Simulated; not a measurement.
## Cu-Rh stack of (111) layers: lattice stability ahead of a resistivity run

Question: is the lattice of Cu-Rh stack of (111) layers stable, and if so, what are its coupling constant and resistivity?

Method: DFT PBEsol, scalar-relativistic, plane waves, PAW.

Report form: the programs' logs are mostly left out.

**1. The structure**

The cell holds 2 atoms: 1 Cu and 1 Rh. Its edges and angles: a = 2.687 Å, b = 2.687 Å, c = 13.194 Å, α = 90.0°, β = 90.0°, γ = 120.0°. Vacuum lies along c.

**2. Rough relaxation**

The start is far from rest, so a relaxation with loose thresholds does the first part.

input.yaml reads:

```yaml
crystal:
  lattice:
    - [2.68701, 0.0, 0.0]
    - [-1.3435, 2.32702, 0.0]
    - [0.0, 0.0, 13.19393]
  atoms:
    - { symbol: Cu, position: [0.0, 0.0, 0.41685833] }
    - { symbol: Rh, position: [0.33333333, 0.66666667, 0.58314167] }
  periodic: [true, true, false]
kpoints:
  mp_grid: { grid: [9, 9, 1] }
hamiltonian:
  xc: pbesol
scf:
  occupations: { method: gaussian, width: 0.1 }
output:
  forces: true
  stress: true
  eigenvalues: true
relax:
  adjacent_minimum: "off"
  f_tol: 0.05
  max_steps: 80
  cell: { stress_2d_tol: 0.02 }
```

The run is started by

```console
dft run input.yaml --threads 4 --pin off --max-ram 16384MiB --backend cpu --events-out ev --progress --plain --runs-dir out
```

It took 16 s on 4 threads of Arm Neoverse V1, shared host; peak memory 0.46 GiB.

Relaxation path:

| step | energy less that of the first step (eV) | largest force component (eV/Å) | volume (Å³) |
| --- | --- | --- | --- |
| 1 | 0.0000 | 0.8744 | 176.25 |
| 2 | -0.2744 | 0.3195 | 160.04 |
| 3 | -0.2823 | 0.0011 | 159.37 |
| 4 | -0.2825 | 0.0028 | 158.86 |
| 5 | -0.2825 | 0.0005 | 158.97 |
| 6* | -0.2805 | 0.0000 | 158.97 |
| 7 | -0.2805 | 0.0001 | 159.00 |
| 8* | -0.2805 | 0.0001 | 159.00 |

Relaxation steps marked * repeat the geometry before them on a plane-wave basis chosen anew for their cell, so energy and pressure can jump there.

The run keeps the 6 symmetry operations that it works with, so distortions that break them were not tested.

| cell as run | before | after | change |
| --- | --- | --- | --- |
| a (Å) | 2.687 | 2.552 | -5.0 % |
| b (Å) | 2.687 | 2.552 | -5.0 % |

The atoms that moved most (Å, along periodic axes as changes of fractional coordinates times the final cell, across vacuum about the mean position):

| atom | dx | dy | dz | length |
| --- | --- | --- | --- | --- |
| Cu1 | 0.000 | 0.000 | 0.040 | 0.040 |
| Rh2 | 0.000 | 0.000 | -0.040 | 0.040 |

Final coordinates:

```xyz
2
Lattice="2.5521 0.0000 0.0000 -1.2761 2.2102 0.0000 0.0000 0.0000 28.1879" Properties=species:S:1:pos:R:3
Cu    0.0000    0.0000    5.5404
Rh    0.0000    1.4735    7.6535
```

This step gave:

```yaml
metallic_on_mesh: yes
gap_on_the_k_mesh: 0 eV
```

The relaxation ends with a largest force component of 5.3e-5 eV/Å.

**3. Relaxation**

Lattice constant and positions set the bands and the force constants, so the cell is relaxed first.

input.yaml reads:

```yaml
crystal:
  lattice:
    - [2.5521304727, -2.7418e-06, 0.0]
    - [-1.2760628619, 2.2102111941, 0.0]
    - [0.0, 0.0, 28.1878614963]
  atoms:
    - { symbol: Cu, position: [0.0, 0.0, 0.1965531444] }
    - { symbol: Rh, position: [0.3333333333, 0.6666666667, 0.2715181919] }
  periodic: [true, true, false]
kpoints:
  mp_grid: { grid: [15, 15, 1] }
hamiltonian:
  xc: pbesol
scf:
  occupations: { method: gaussian, width: 0.1 }
output:
  forces: true
  stress: true
  eigenvalues: true
  write_density: true
  write_potential: true
  elf: true
  volumetric_format: npy
relax:
  adjacent_minimum: "off"
  f_tol: 0.005
  max_steps: 80
  cell: { stress_2d_tol: 0.02 }
```

Elapsed: 13 s, on 4 threads; peak memory 0.49 GiB; 47 s of CPU time.

Little changed from the start: no atom moved by 0.005 Å and no cell edge by 0.1 %.

Valence density in the ca plane at fractional y = 0.667, with atoms of Rh within 0.2 Å of it. It is the smooth field of the valence electrons, not physical close to the nuclei.

Values in units of 1e0 e/Å³, 5 rows by 16 columns, each cell a mean:
```
0.0 0.0 0.0 0.0 0.1 1.1 0.4 0.5 0.3 0.0 0.0 0.0 0.0 0.0 0.0 0.0
0.0 0.0 0.0 0.0 0.1 0.6 0.4 1.5 0.6 0.0 0.0 0.0 0.0 0.0 0.0 0.0
0.0 0.0 0.0 0.0 0.1 0.2 0.5 7.4 2.8 0.0 0.0 0.0 0.0 0.0 0.0 0.0
0.0 0.0 0.0 0.0 0.1 0.2 0.5 8.9 3.4 0.0 0.0 0.0 0.0 0.0 0.0 0.0
0.0 0.0 0.0 0.0 0.1 0.5 0.4 2.7 1.1 0.0 0.0 0.0 0.0 0.0 0.0 0.0
```
Columns run along c (16.0 Å, from fractional 0.00 to 0.57 of the cell), rows up along a (2.6 Å). Atoms in or near the plane, at fractional coordinates: Rh at (0.27, 0.33).

Electrostatic potential energy in the ca plane at fractional y = 0.667, with atoms of Rh within 0.2 Å of it. With pseudopotentials it is smooth inside the atoms' cores, unlike the true potential.

Ten even steps from '0' (-60 eV) to '9' (0 eV), each cell a mean:
```
99999999999998656898888999999999999999999999
99999999999998656898888999999999999999999999
99999999999999777887546899999999999999999999
99999999999999988984001689999999999999999999
99999999999999999972000489999999999999999999
99999999999999999972000489999999999999999999
99999999999999888984001689999999999999999999
99999999999999777887435899999999999999999999
```
Columns run along c (16.0 Å, from fractional 0.00 to 0.57 of the cell; values clipped at the 3rd and 97th percentile), rows up along a (2.6 Å). Atoms in or near the plane, at fractional coordinates: Rh at (0.27, 0.33).

ELF in the ca plane at fractional y = 0.667, with atoms of Rh within 0.2 Å of it. It is the smooth field of the valence electrons, not physical close to the nuclei.

Ten even steps from '0' (0.00) to '9' (0.77), each cell a mean:
```
00000000001122222223333322100000000000000000
00000000001122222223333322100000000000000000
00000000001222222233454321100000000000000000
00000000001222222335897421100000000000000000
00000000001233333347999621100000000000000000
00000000001233333347999621100000000000000000
00000000001222222335897421100000000000000000
00000000001222222233554321100000000000000000
```
Columns run along c (16.0 Å, from fractional 0.00 to 0.57 of the cell), rows up along a (2.6 Å). Atoms in or near the plane, at fractional coordinates: Rh at (0.27, 0.33).

**4. Tight relaxation**

Residual forces and stress shift phonon frequencies, so the cell is relaxed again, with tight thresholds and the mesh and smearing of this input.

input.yaml, the sections that differ from step 3:

```yaml
crystal:
  lattice:
    - [2.5526625492, -2.7424e-06, 0.0]
    - [-1.2763288996, 2.2106719861, 0.0]
    - [0.0, 0.0, 28.1878614963]
  atoms:
    - { symbol: Cu, position: [0.0, 0.0, 0.1965616418] }
    - { symbol: Rh, position: [0.3333333333, 0.6666666667, 0.2715096945] }
  periodic: [true, true, false]
scf:
  occupations: { method: methfessel_paxton, width: 0.2 }
relax:
  adjacent_minimum: "off"
  f_tol: 0.001
  max_steps: 60
  cell: { stress_2d_tol: 0.002 }
# kpoints, hamiltonian, output: as in step 3
```

Wall time 15 s (4 threads); peak memory 0.49 GiB; 57 s of CPU time.

Little changed from the start: no atom moved by 0.005 Å and no cell edge by 0.1 %.

Valence density in the ca plane at fractional y = 0.667, with atoms of Rh within 0.2 Å of it. It is the smooth field of the valence electrons, not physical close to the nuclei.

Ten steps, logarithmic in the rise over the least value, from '0' (0 e/Å³) to '9' (13 e/Å³), each cell a mean:
```
00000000000012454222333210000000000000000000
00000000000012454222333210000000000000000000
00000000000012343223564310000000000000000000
00000000000011222236887420000000000000000000
00000000000001122247998621000000000000000000
00000000000001122247998621000000000000000000
00000000000011222236887420000000000000000000
00000000000012343224565310000000000000000000
```
Columns run along c (16.0 Å, from fractional 0.00 to 0.57 of the cell), rows up along a (2.6 Å). Atoms in or near the plane, at fractional coordinates: Rh at (0.27, 0.33).

Electrostatic potential energy in the ca plane at fractional y = 0.667, with atoms of Rh within 0.2 Å of it. With pseudopotentials it is smooth inside the atoms' cores, unlike the true potential.

Ten even steps from '0' (-60 eV) to '9' (0 eV), each cell a mean:
```
99999999999998656898888999999999999999999999
99999999999998656898888999999999999999999999
99999999999999777887546899999999999999999999
99999999999999988984001689999999999999999999
99999999999999999972000489999999999999999999
99999999999999999972000489999999999999999999
99999999999999888984001689999999999999999999
99999999999999777887435899999999999999999999
```
Columns run along c (16.0 Å, from fractional 0.00 to 0.57 of the cell; values clipped at the 3rd and 97th percentile), rows up along a (2.6 Å). Atoms in or near the plane, at fractional coordinates: Rh at (0.27, 0.33).

ELF in the ca plane at fractional y = 0.667, with atoms of Rh within 0.2 Å of it. It is the smooth field of the valence electrons, not physical close to the nuclei.

Ten even steps from '0' (0.00) to '9' (0.77), each cell a mean:
```
00000000001122222223333322100000000000000000
00000000001122222223333322100000000000000000
00000000001222222233454321100000000000000000
00000000001222222335897421100000000000000000
00000000001233333347999621100000000000000000
00000000001233333347999621100000000000000000
00000000001222222335897421100000000000000000
00000000001222222233554321100000000000000000
```
Columns run along c (16.0 Å, from fractional 0.00 to 0.57 of the cell), rows up along a (2.6 Å). Atoms in or near the plane, at fractional coordinates: Rh at (0.27, 0.33).

**5. Lattice stability: q 2×2×1, k 8×8×1**

Couplings are defined for a stable lattice alone, so phonons come first.

input.yaml reads:

```yaml
crystal:
  lattice:
    - [2.5524236435, -2.7422e-06, 0.0]
    - [-1.276209447, 2.2104650876, 0.0]
    - [0.0, 0.0, 28.1878614963]
  atoms:
    - { symbol: Cu, position: [0.0, 0.0, 0.1965622058] }
    - { symbol: Rh, position: [0.3333333333, 0.6666666667, 0.2715091305] }
  periodic: [true, true, false]
kpoints:
  mp_grid: { grid: [8, 8, 1] }
hamiltonian:
  xc: pbesol
scf:
  occupations: { method: methfessel_paxton, width: 0.2 }
output:
  eigenvalues: true
phonons:
  method: dfpt
  qmesh: [2, 2, 1]
  temperatures: { t_max: 1000, t_step: 50 }
  qpath:
    path:
      - [0.0, 0.0, 0.0]
      - [0.5, 0.0, 0.0]
      - [0.33333333, 0.33333333, 0.0]
      - [0.0, 0.0, 0.0]
    npoints: 10
```

It took 38 s on 4 threads; peak memory 0.77 GiB; 2.4 min of CPU time.

This step gave:

```
share of imaginary modes in the plain interpolation between solved wavevectors : 0.2071
highest frequency, solved or plainly interpolated                              : 269.3 cm⁻¹
```

Solved on the 2×2×1 mesh alone; all other wavevectors are interpolated. Phonon branches along the path, in cm⁻¹:

```csv
point,branch 1,branch 2,branch 3,branch 4,branch 5,branch 6
Γ,0,0,0,84,84,210
halfway,-46,-25,113,148,180,208
M,-63,-47,138,162,211,269
halfway,-68,96,157,165,205,252
K,-73,143,171,190,206,214
halfway,-53,59,121,163,180,213
Γ,0,0,0,84,84,210
```

Lowest modes at the softest wavevector of the mesh. Modes at q = (0.500, 0.000, 0.000), with each element's share of the kinetic energy (negative means imaginary):

```
mode  frequency (cm⁻¹)  Cu %  Rh %
   1             -62.6     7    93
   2             -47.4     4    96
   3             138.5    96     4
   4             162.5    90    10
   5             210.8    95     5
   6             269.3     8    92
```

Displacements in mode 1 (-62.6 cm⁻¹), the largest set to 1, in the home cell:
```
Cu1 0.20 0.12 0.27
Rh2 0.03 0.02 1.00
```

Displacements in mode 3 (138.5 cm⁻¹), the largest set to 1, in the home cell:
```
Cu1 -0.58  1.00  0.00
Rh2  0.09 -0.16  0.00
```

Among the solved wavevectors the lowest mode, translations apart, is -62.6 cm⁻¹, imaginary.

**6. Phonons by linear response: q 3×3×1, k 9×9×1**

An imaginary mode on so few k-points may come from the sampling, so the phonons are repeated with another q and k mesh.

Changes to input.yaml since step 5:

```diff
@@ -10,3 +10,3 @@
 kpoints:
-  mp_grid: { grid: [8, 8, 1] }
+  mp_grid: { grid: [9, 9, 1] }
 hamiltonian:
@@ -19,3 +19,3 @@
   method: dfpt
-  qmesh: [2, 2, 1]
+  qmesh: [3, 3, 1]
   temperatures: { t_max: 1000, t_step: 50 }
```

Elapsed: 82 s, on 4 threads; peak memory 1 GiB.

This step gave:

- share of imaginary modes in the plain interpolation between solved wavevectors: 0.0204
- highest frequency, solved or plainly interpolated: 296.6 cm⁻¹

Solved on the 3×3×1 mesh alone; all other wavevectors are interpolated. Phonon branches along the path, in cm⁻¹:

```
  point  branch 1  branch 2  branch 3  branch 4  branch 5  branch 6
      Γ         0         0         0        88        88       212
halfway        34        93       131       144       195       220
      M        86       130       168       178       219       297
halfway        95       151       167       208       219       292
      K       106       162       186       193       267       271
halfway        47       117       140       164       198       232
      Γ         0         0         0        88        88       212
```

Lowest modes at the softest wavevector of the mesh. Modes at q = (0.000, -0.333, 0.000), with each element's share of the kinetic energy:

```csv
mode,frequency (cm⁻¹),Cu %,Rh %
1,60.0,24,76
2,114.0,79,21
3,153.7,21,79
4,163.5,89,11
5,206.0,78,22
6,257.3,9,91
```

Displacements in mode 1 (60.0 cm⁻¹), the largest set to 1, in the home cell (x, y, z of the real part, then of the imaginary part):
```
Cu1  0.00  0.29 -0.03  0.00 -0.16  0.64
Rh2  0.00 -0.04  1.00  0.00  0.08  0.07
```

Displacements in mode 2 (114.0 cm⁻¹), the largest set to 1, in the home cell (x, y, z of the real part, then of the imaginary part):
```
Cu1  1.00  0.00  0.00 -0.08  0.00  0.00
Rh2 -0.25  0.00  0.00 -0.32  0.00  0.00
```

The modes has structure finer than the step of the table below, so its rows give means over 10 cm⁻¹, whole bins alone (the curve runs from -32.1 to 315 cm⁻¹). Peaks (cm⁻¹: height): Cu 101.1: 0.0147, 131.7: 0.0253, 166.6: 0.0531, 210.3: 0.0410; Rh 74.9: 0.0132, 83.7: 0.0246, 129.5: 0.00996, 164.5: 0.0150, 179.8: 0.0154, 210.3: 0.0190, 282.4: 0.0221.

Phonopy on the run's constants, 21x21x1 mesh, Gaussian sigma 2.5 cm⁻¹. Modes against wavenumber; means over each step; values in 1/cm⁻¹/cell:

```csv
wavenumber (cm⁻¹),Cu,Rh
-20,0.00308,0.00560
-10,9.8e-4,0.00185
0,2.9e-4,4.8e-4
10,7.0e-4,0.00138
20,0.00187,0.00366
30,0.00207,0.00406
40,0.00259,0.00508
50,0.00344,0.00725
60,0.00367,0.00789
70,0.00520,0.0108
80,0.00587,0.0147
90,0.00895,0.0180
100,0.0119,0.0142
110,0.0103,0.00634
120,0.0146,0.00577
130,0.0223,0.00817
140,0.0182,0.00687
150,0.0201,0.00883
160,0.0348,0.0124
170,0.0320,0.0125
180,0.00749,0.0131
190,0.00497,0.0112
200,0.0258,0.0138
210,0.0378,0.0162
220,0.0140,0.00929
230,0.00159,0.00756
240,0.00102,0.00761
250,8.0e-4,0.00753
260,6.2e-4,0.00753
270,6.3e-4,0.00954
280,9.8e-4,0.0189
290,8.2e-4,0.0175
300,1.8e-4,0.00388
310,0,1.4e-6
```

No LO-TO term; unit eigenvectors of the mass-weighted matrix. The modes at Γ (shares of kinetic energy by element, %):

```
mode  frequency (cm⁻¹)  symmetry  Cu %  Rh %
   1               0.0   unnamed    38    62
   2               0.0   unnamed    38    62
   3               0.0   unnamed    38    62
   4              87.8         E    62    38
   5              87.8         E    62    38
   6             211.9        A1    62    38
```

Displacements in mode 5 (87.8 cm⁻¹), the largest set to 1:
```
Cu1  1.00  0.03  0.00
Rh2 -0.62 -0.02  0.00
```

Displacements in mode 6 (211.9 cm⁻¹), the largest set to 1:
```
Cu1  0.00  0.00  1.00
Rh2  0.00  0.00 -0.62
```

Among the solved wavevectors the lowest mode, translations apart, is 60 cm⁻¹, so these are real on this k mesh. This mesh lacks the wavevector at which the coarser one was unstable.

**7. Resistivity: q 3×3×1, k 9×9×1, scattering 18×18×1**

Phonons, couplings and the Boltzmann equation in one run.

Changes to input.yaml since step 6:

```diff
@@ -28 +28,4 @@
     npoints: 10
+  electrical_resistivity:
+    mesh: [18, 18, 1]
+    temperatures: [20.0, 50.0, 77.0, 100.0, 150.0, 200.0, 300.0, 400.0, 600.0, 800.0]
```

Wall time 1.8 min (4 threads); peak memory 1.5 GiB.

The run ended with an error.

The program's message: “electrical resistivity: the phonon self-energy gives or leaves a mode of imaginary frequency on the scattering mesh, on its own coarse k mesh or nearer the zone's centre than that mesh's first points: …”

The self-energy step leaves a mode imaginary somewhere between the solved wavevectors, and the run stops; that can be an artefact of the interpolation at long waves.

**8. Summary of results**

```yaml
phonon_run_of_the_rows_without_a_label_of_their_own: PBEsol, q 3×3×1, k 9×9×1
softest_mode_on_the_q_mesh: 60 cm⁻¹ at q = (0, -0.333, 0)
highest_frequency_solved_or_plainly_interpolated: 297 cm⁻¹
```

**Reading.** The solved wavevectors are stable, but 2.0 % of the interpolated modes are imaginary, so no scattering result was obtained. The two phonon runs disagree on stability; they sample different wavevectors on different k meshes. The structure was built by hand as an ordered model, and its stability against other phases was not tested.

[Logs are printed without paths, hosts, clocks, repeated set-up lines and the standing remarks that a program may print on its own settings, such as how far it seeks lower states.]

[Hosts, paths, dates, database ids (printed as entryN), source tags and the programs' standing remarks are cut or masked in the printed files.]
